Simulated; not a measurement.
# NaCl (001) on Pt(100): work function and capacitance

How does NaCl (001) on Pt(100) act as a gate dielectric or work-function layer?

Method: plane-wave DFT, LDA, built-in PAW.

Report form: the programs' logs are mostly left out.

## (1) Set-up

The cell holds 8 atoms: 8 Pt. Its edges and angles: a = 3.988 Å, b = 3.988 Å, c = 23.800 Å, α = 90.0°, β = 90.0°, γ = 90.0°. Vacuum lies along c.

## (2) The bare metal

The metal alone, strained to the film's lattice, gives the work function from which the change is counted. The dipole correction removes the false field that a one-sided slab makes across the periodic vacuum, so each face gets a flat vacuum level of its own.

input.yaml

```yaml
crystal:
  lattice:
    - [3.98808225, 0.0, 0.0]
    - [0.0, 3.98808225, 0.0]
    - [0.0, 0.0, 23.7995579779]
  atoms:
    - { symbol: Pt, position: [0.0, 0.5, 0.3781582838] }
    - { symbol: Pt, position: [0.5, 0.0, 0.3781582838] }
    - { symbol: Pt, position: [0.0, 0.0, 0.4593860946] }
    - { symbol: Pt, position: [0.5, 0.5, 0.4593860946] }
    - { symbol: Pt, position: [0.0, 0.5, 0.5406139054] }
    - { symbol: Pt, position: [0.5, 0.0, 0.5406139054] }
    - { symbol: Pt, position: [0.0, 0.0, 0.6218417162] }
    - { symbol: Pt, position: [0.5, 0.5, 0.6218417162] }
kpoints:
  mp_grid: { grid: [8, 8, 1] }
hamiltonian:
  xc: lda
scf:
  occupations: { method: fermi_dirac, width: 0.1 }
  convergence: { dr2_threshold: 1.0e-09 }
efield:
  axis: 3
  dipole_correction: true
  ramp_position: 0.97
  ramp_width: 0.06
relax:
  f_tol: 0.005
  max_steps: 90
  constraints: [{ sites: [0, 1, 2, 3] }]
output:
  write_potential: true
  write_density: true
  volumetric_format: npy
```

Launch:

```sh
$ dft run input.yaml --threads 4 --pin off --max-ram 12288MiB --backend cpu --events-out ev --progress --plain --runs-dir out
```

Run time: 51 s. Hardware: 4 threads of Arm Neoverse V1, shared host; peak memory 1 GiB; 3.3 min of CPU time.

Relaxation path:

```tsv
step	energy less that of the first step (eV)	largest force component (eV/Å)
1	0.0000	0.9012
2	-0.1621	0.5449
3	-0.1827	0.0111
4	-0.1828	0.0003
```

Forces are held to the 16 operations that the run works with; a distortion that breaks them can't arise in this run.

The atoms that moved most (Å):

```tsv
atom	dx	dy	dz	length
Pt7	0.000	0.000	-0.212	0.212
Pt8	0.000	0.000	-0.212	0.212
Pt5	0.000	0.000	-0.092	0.092
Pt6	0.000	0.000	-0.092	0.092
```

This step gave:

```
energy at zero smearing        : -97954.8532 eV
work function, upper face      : 5.933 eV
work function, lower face      : 5.957 eV
dipole along the normal        : 0.002101 e·Å
step between the vacuum levels : -0.02390 eV
```

Running mean over 1.933 and then 2.82 Å of the planar mean; the ramp of the sawtooth is left out. The electron's electrostatic potential energy less the Fermi level by z:

```tsv
z (Å)	electron's electrostatic potential energy less the Fermi level (eV)
3	5.96
4	5.96
5	5.94
6	5.69
7	3.06
8	-2.59
9	-8.31
10	-11.3
11	-12.1
12	-12.5
13	-12.6
14	-11.4
15	-6.59
16	-0.234
17	4.61
18	5.85
19	5.93
20	5.93
```

The relaxation took 4 steps and lowered the energy by 0.18 eV; the largest force on the free atoms ends at 2.7e-4 eV/Å.

The work function of the upper face is 5.93 eV.

## (3) Film on the metal, relaxed, 10 atoms, units 1

System of this step: 1 unit of NaCl (001) on Pt(100). The cell holds 10 atoms: 8 Pt, 1 Na and 1 Cl. Cell: a = 3.988 Å, b = 3.988 Å, c = 26.299 Å, α = 90.0°, β = 90.0°, γ = 90.0°. Regions: metal, 8 atoms (8 Pt); film, 2 atoms (1 Na and 1 Cl). Vacuum lies along c.

The structure is relaxed first, because levels and dipoles at a surface follow the positions of the outer atoms.

input.yaml, the sections that differ from step 2:

```yaml
crystal:
  lattice:
    - [3.98808225, 0.0, 0.0]
    - [0.0, 3.98808225, 0.0]
    - [0.0, 0.0, 26.2985579779]
  atoms:
    - { symbol: Pt, position: [0.0, 0.5, 0.3422240873] }
    - { symbol: Pt, position: [0.5, 0.0, 0.3422240873] }
    - { symbol: Pt, position: [0.0, 0.0, 0.4157332886] }
    - { symbol: Pt, position: [0.5, 0.5, 0.4157332886] }
    - { symbol: Pt, position: [0.0, 0.5, 0.4892424899] }
    - { symbol: Pt, position: [0.5, 0.0, 0.4892424899] }
    - { symbol: Pt, position: [0.0, 0.0, 0.5627516912] }
    - { symbol: Pt, position: [0.5, 0.5, 0.5627516912] }
    - { symbol: Na, position: [0.5, 0.5, 0.6577759127] }
    - { symbol: Cl, position: [0.0, 0.0, 0.6577759127] }
# kpoints, hamiltonian, scf, efield, relax, output: as in step 2
```

Elapsed: 87 s, on 4 threads; peak memory 1.2 GiB.

Step by step:

```tsv
step	energy less that of the first step (eV)	largest force component (eV/Å)
1	0.0000	2.4513
2	-0.3038	0.5393
3	-0.3350	0.0841
4	-0.3363	0.0094
5	-0.3363	0.0028
```

The run keeps the 8 symmetry operations that it works with, so distortions that break them were not tested.

The atoms that moved most (Å):

```tsv
atom	dx	dy	dz	length
Pt8	0.000	0.000	-0.281	0.281
Pt5	0.000	0.000	-0.087	0.087
Pt6	0.000	0.000	-0.087	0.087
Pt7	0.000	0.000	-0.046	0.046
Na9	0.000	0.000	-0.042	0.042
Cl10	0.000	0.000	-0.025	0.025
```

The relaxed structure:

```cif
data_structure
_symmetry_space_group_name_H-M 'P 1'
_symmetry_Int_Tables_number 1
_cell_length_a 3.9881
_cell_length_b 3.9881
_cell_length_c 26.2986
_cell_angle_alpha 90.000
_cell_angle_beta 90.000
_cell_angle_gamma 90.000
_cell_volume 418.27
loop_
_atom_site_label
_atom_site_type_symbol
_atom_site_fract_x
_atom_site_fract_y
_atom_site_fract_z
_atom_site_occupancy
Pt1 Pt 0.00000 0.50000 0.34222 1
Pt2 Pt 0.50000 0.00000 0.34222 1
Pt3 Pt 0.00000 0.00000 0.41573 1
Pt4 Pt 0.50000 0.50000 0.41573 1
Pt5 Pt 0.00000 0.50000 0.48593 1
Pt6 Pt 0.50000 0.00000 0.48593 1
Pt7 Pt 0.00000 0.00000 0.56102 1
Pt8 Pt 0.50000 0.50000 0.55206 1
Na9 Na 0.50000 0.50000 0.65617 1
Cl10 Cl 0.00000 0.00000 0.65681 1
```

Numbers from this step:

| Quantity | Value |
| --- | --- |
| energy at zero smearing | -100469.3105 eV |
| work function, upper face | 3.264 eV |
| work function, lower face | 5.973 eV |
| dipole along the normal | 0.2381 e·Å |
| step between the vacuum levels | -2.709 eV |

Running mean over 1.933 and then 2.82 Å of the planar mean; the ramp of the sawtooth is left out. Table of electron's electrostatic potential energy less the Fermi level by z:

```tsv
z (Å)	electron's electrostatic potential energy less the Fermi level (eV)
3.5	5.97
4.0	5.97
4.5	5.97
5.0	5.96
5.5	5.91
6.0	5.71
6.5	4.90
7.0	3.08
7.5	0.391
8.0	-2.58
8.5	-5.56
9.0	-8.30
9.5	-10.3
10.0	-11.3
10.5	-11.8
11.0	-12.1
11.5	-12.2
12.0	-12.4
12.5	-12.5
13.0	-12.4
13.5	-12.1
14.0	-11.3
14.5	-9.80
15.0	-7.85
15.5	-6.15
16.0	-4.81
16.5	-3.66
17.0	-2.71
17.5	-1.99
18.0	-1.18
18.5	-0.00806
19.0	1.30
19.5	2.42
20.0	3.03
20.5	3.21
21.0	3.25
21.5	3.26
22.0	3.26
22.5	3.26
23.0	3.26
```

The relaxation took 5 steps and lowered the energy by 0.34 eV; the largest force on the free atoms ends at 0.0028 eV/Å.

The work function is now 3.26 eV, -2.67 eV from the bare metal.

## (4) Single point, 10 atoms, units 1, field 0.1 V/Å

A sawtooth potential applies the field, turning back in the middle of the vacuum. With the dipole correction the typed value is the field outside the slab. The induced dipole is small, so the SCF threshold is tight.

input.yaml

```yaml
crystal:
  lattice:
    - [3.98808225, 0.0, 0.0]
    - [0.0, 3.98808225, 0.0]
    - [0.0, 0.0, 26.2985579779]
  atoms:
    - { symbol: Pt, position: [0.0, 0.5, 0.3422240873] }
    - { symbol: Pt, position: [0.5, 0.0, 0.3422240873] }
    - { symbol: Pt, position: [0.0, 0.0, 0.4157332886] }
    - { symbol: Pt, position: [0.5, 0.5, 0.4157332886] }
    - { symbol: Pt, position: [0.0, 0.5, 0.4859273049] }
    - { symbol: Pt, position: [0.5, 0.0, 0.4859273049] }
    - { symbol: Pt, position: [0.0, 0.0, 0.561017545] }
    - { symbol: Pt, position: [0.5, 0.5, 0.5520604053] }
    - { symbol: Na, position: [0.5, 0.5, 0.6561697926] }
    - { symbol: Cl, position: [0.0, 0.0, 0.6568095013] }
kpoints:
  mp_grid: { grid: [8, 8, 1] }
hamiltonian:
  xc: lda
scf:
  occupations: { method: fermi_dirac, width: 0.1 }
  convergence: { dr2_threshold: 1.0e-10 }
efield:
  axis: 3
  dipole_correction: true
  ramp_position: 0.9741
  ramp_width: 0.0617
  amplitude: 0.1
output:
  write_potential: true
  write_density: true
  volumetric_format: npy
```

Wall time 31 s (4 threads); peak memory 1.4 GiB.

This step gave:

```
energy at zero smearing : -100469.3392 eV
dipole along the normal : 0.3311 e·Å
```

The dipole is 0.331 e·Å.

## (5) Atoms held, 10 atoms, units 1, field -0.1 V/Å

input.yaml: that of step 4 with these lines changed.

```diff
@@ -28,3 +28,3 @@
   ramp_width: 0.0617
-  amplitude: 0.1
+  amplitude: -0.1
 output:
```

The job ended after 31 s (4 threads; peak memory 1.4 GiB; 2 min of CPU time).

Numbers from this step:

```
energy at zero smearing : -100469.2912 eV
dipole along the normal : 0.1448 e·Å
```

The dipole is 0.145 e·Å.

## (6) Response with the atoms held, 10 atoms, units 1

This step: plane-wave DFT, LDA, built-in PAW; a film on a metal in a field, atoms held.

The two fields give this film's response with the atoms held: the electronic part.

This step gave:

| Quantity | Value |
| --- | --- |
| equivalent conductor thickness p/(ε₀AE) | 10.60 Å |
| distance between the outer atoms | 8.273 Å |
| vacuum-equivalent thickness | -0.8151 Å |
| film thickness | 2.519 Å |

Local field over the applied field, running mean. From the potentials at -0.1 and 0.1 V/Å; running mean over 1.933 and then 2.82 Å. The local field over applied field by z:

z (Å), local field over applied field and a bar from the least value:
```
      4.5      0.994 ##############################
      5.0      0.983 ##############################
      5.5      0.956 #############################
      6.0      0.899 ###########################
      6.5      0.800 ########################
      7.0      0.666 ####################
      7.5      0.506 ###############
      8.0      0.344 ##########
      8.5      0.202 ######
      9.0      0.097 ###
      9.5      0.033 #
     10.0      0.006 
     10.5      0.001 
     11.0      0.002 
     11.5      0.002 
     12.0      0.001 
     12.5      0.000 
     13.0      0.000 
     13.5      0.003 
     14.0      0.015 
     14.5      0.036 #
     15.0      0.064 ##
     15.5      0.094 ###
     16.0      0.127 ####
     16.5      0.169 #####
     17.0      0.229 #######
     17.5      0.314 #########
     18.0      0.424 #############
     18.5      0.552 #################
     19.0      0.685 #####################
     19.5      0.802 ########################
     20.0      0.892 ###########################
     20.5      0.948 #############################
     21.0      0.977 #############################
     21.5      0.990 ##############################
     22.0      0.996 ##############################
```

The induced electron density oscillates, so the rows of the table below give means over windows of 1 Å about each position, cut where the curve ends. Its maxima inside the range that stand out by 2 % of the span (Å: e/Å³ per V/Å): 7.9: 0.00430, 8.9: 3.2e-4, 9.6: -9.2e-5, 10.5: 2.6e-4, 11.2: 1.9e-4, 13.4: 2.5e-4, 14.5: 5.7e-4, 15.0: 2.0e-5, 16.5: 5.8e-4, 17.2: 3.8e-4. Its minima: 8.6: -2.8e-4, 9.4: -3.0e-4, 9.9: -2.7e-4, 11.0: -2.4e-4, 12.7: -1.4e-4, 14.0: -4.5e-4, 14.8: -4.8e-4, 15.5: -0.00190, 16.9: 2.0e-4, 18.3: -0.00335.

Electrons, planar mean, per unit field. The induced electron density by z; means over each step:

z (Å), induced electron density (e/Å³ per V/Å) and a bar from the least value:
```
        5    0.00004 #############
        6    0.00034 ###############
        7    0.00193 #######################
        8    0.00330 ##############################
        9   -0.00003 #############
       10   -0.00010 ############
       11    0.00005 #############
       12    0.00002 #############
       13    0.00003 #############
       14   -0.00003 #############
       15   -0.00055 ##########
       16   -0.00048 ##########
       17    0.00026 ##############
       18   -0.00246 
       19   -0.00182 ###
       20   -0.00040 ###########
       21   -0.00007 ############
       22   -0.00001 #############
```

By hand: between -0.1 and 0.1 V/Å the dipole changes by 0.1863 e·Å, a slope of 0.9315 e·Å²/V. A perfect conductor of thickness t has p = ε₀AEt, so t = 180.95 × 0.9315 / 15.905 = 10.60 Å (e/ε₀ = 180.95 V·Å, A in Å²).

From the metal's top layer to the film's top atom it is 2.5 Å, gap included. Seen from far outside, the potential is that of a bare conductor whose surface lies 0.82 Å over the top atom: the vacuum-equivalent thickness, -0.82 Å.

## (7) Field on, atoms free, 10 atoms, units 1, field 0.1 V/Å

This step: plane-wave DFT, LDA, built-in PAW.

Now the atoms may follow the field. A weak field makes forces of meV/Å to tens of meV/Å, so the force tolerance is set well below the usual one.

input.yaml: that of step 5 with these lines changed.

```diff
@@ -28,3 +28,7 @@
   ramp_width: 0.0617
-  amplitude: -0.1
+  amplitude: 0.1
+relax:
+  f_tol: 0.001
+  max_steps: 60
+  constraints: [{ sites: [0, 1, 2, 3] }]
 output:
```

Elapsed: 86 s, on 4 threads; peak memory 1.2 GiB; 5.7 min of CPU time.

The steps of the relaxation:

```tsv
step	energy less that of the first step (eV)	largest force component (eV/Å)
1	0.0000	0.0405
2	-0.0002	0.0226
3	-0.0003	0.0054
4	-0.0003	0.0016
5	-0.0003	0.0003
```

The run keeps the 8 symmetry operations that it works with, so distortions that break them were not tested.

The relaxed structure:

```xyz
10
Lattice="3.9881 0.0000 0.0000 0.0000 3.9881 0.0000 0.0000 0.0000 26.2986" Properties=species:S:1:pos:R:3
Pt    0.0000    1.9940    9.0000
Pt    1.9940    0.0000    9.0000
Pt    0.0000    0.0000   10.9332
Pt    1.9940    1.9940   10.9332
Pt    0.0000    1.9940   12.7793
Pt    1.9940    0.0000   12.7793
Pt    0.0000    0.0000   14.7553
Pt    1.9940    1.9940   14.5189
Na    1.9940    1.9940   17.2616
Cl    0.0000    0.0000   17.2640
```

Numbers from this step:

```yaml
energy_at_zero_smearing: -100469.3395 eV
dipole_along_the_normal: 0.3366 e·Å
```

The relaxation took 5 steps and lowered the energy by 2.7e-4 eV; the largest force on the free atoms ends at 2.8e-4 eV/Å.

The dipole is 0.337 e·Å.

## (8) Relaxing in the field, 10 atoms, units 1, field -0.1 V/Å

The opposite sign, again from the field-free geometry; the difference of the two cancels what relaxes without a field.

input.yaml: that of step 7 with these lines changed.

```diff
@@ -28,3 +28,3 @@
   ramp_width: 0.0617
-  amplitude: 0.1
+  amplitude: -0.1
 relax:
```

It took 83 s on 4 threads; peak memory 1.2 GiB; 5.5 min of CPU time.

The steps of the relaxation:

```tsv
step	energy less that of the first step (eV)	largest force component (eV/Å)
1	0.0000	0.0430
2	-0.0002	0.0298
3	-0.0003	0.0097
4	-0.0003	0.0025
5	-0.0003	0.0004
```

The run keeps the 8 symmetry operations that it works with, so distortions that break them were not tested.

The atoms that moved most (Å):

```tsv
atom	dx	dy	dz	length
Cl10	0.000	0.000	0.011	0.011
Na9	0.000	0.000	-0.005	0.005
```

This step gave:

- energy at zero smearing: -100469.2915 eV
- dipole along the normal: 0.1390 e·Å

The relaxation took 5 steps and lowered the energy by 3.0e-4 eV; the largest force on the free atoms ends at 4.2e-4 eV/Å.

The dipole is 0.139 e·Å.

(Part 1 of 3 ends here.)

[Logs are printed without paths, hosts, clocks, repeated set-up lines and the standing remarks that a program may print on its own settings, such as how far it seeks lower states.]

[Hosts, paths, dates, database ids (printed as entryN), source tags and the programs' standing remarks are cut or masked in the printed files.]

[Maps of the electrostatic potential energy from the program leave out the sawtooth potential of an applied field or a dipole correction, so their vacuum need not be flat; planar profiles and work functions include it.]
